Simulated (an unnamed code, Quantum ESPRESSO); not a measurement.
# AlN(001): the vacuum level over the valence top at a withheld member of a series

How the rows were computed: Quantum ESPRESSO 7.5, PBE, GBRV ultrasoft. Free-standing symmetric slabs with 16 Å of vacuum in the starting cell; all atoms relax without a field to tight forces. A sawtooth field of 0.1 V/Å with dipole correction is then applied with the ions held (f1) and with the ions free (r1). Fixed occupations. The slabs take the lattice constants of the bulk relaxed by the same program. The series steps the number of layers.

```
number of layers  vacuum level over the valence top (eV)
        3 layers                                  4.8922
        4 layers                                  4.8581
        5 layers                                  4.8216
        6 layers                                  4.7985
        7 layers                                  4.7807
        8 layers                                  4.7678
```

**Question.** What is the vacuum level over the valence top at 9 layers?

**Worked estimate.** The rows at 7 layers and 8 layers give a slope of (4.7678 − (4.7807))/(8 − (7)) = −0.0129, so a straight line gives 4.7549 eV. A parabola through these and the row at 6 layers gives 4.7598 eV.

**The withheld run.** 4.7576 eV. The line misses by −0.0027 and the parabola by +0.0022 eV.

**Limits.** Surface layers answer otherwise than the interior, so permittivities come from the slope against thickness; semilocal gaps overscreen; 1×1 cells forbid distortions that need a larger cell.

Wall times in the study that this comes from, which may hold more runs than are used here (PBE, AlN, 6 to 18 atoms), all on 8 MPI ranks of Arm Neoverse V2, shared host:

| program | run | k-mesh | cutoff | runs | wall time |
| --- | --- | --- | --- | --- | --- |
| Quantum ESPRESSO's pw.x | relaxation of atoms | 6×6×1 | 40 Ry | 14 | 12 s to 2.1 min each |
| Quantum ESPRESSO's pw.x | SCF | 6×6×1 | 40 Ry | 14 | 4.3 to 23 s each |
| Quantum ESPRESSO's pp.x | post-processing | – | – | 21 | 0.7 to 0.75 s each |

Each time is that of one step. Some steps read the files of earlier runs, which need not all be listed here.

[Logs are printed without paths, hosts, clocks, repeated set-up lines and the standing remarks that a program may print on its own settings, such as how far it seeks lower states.]
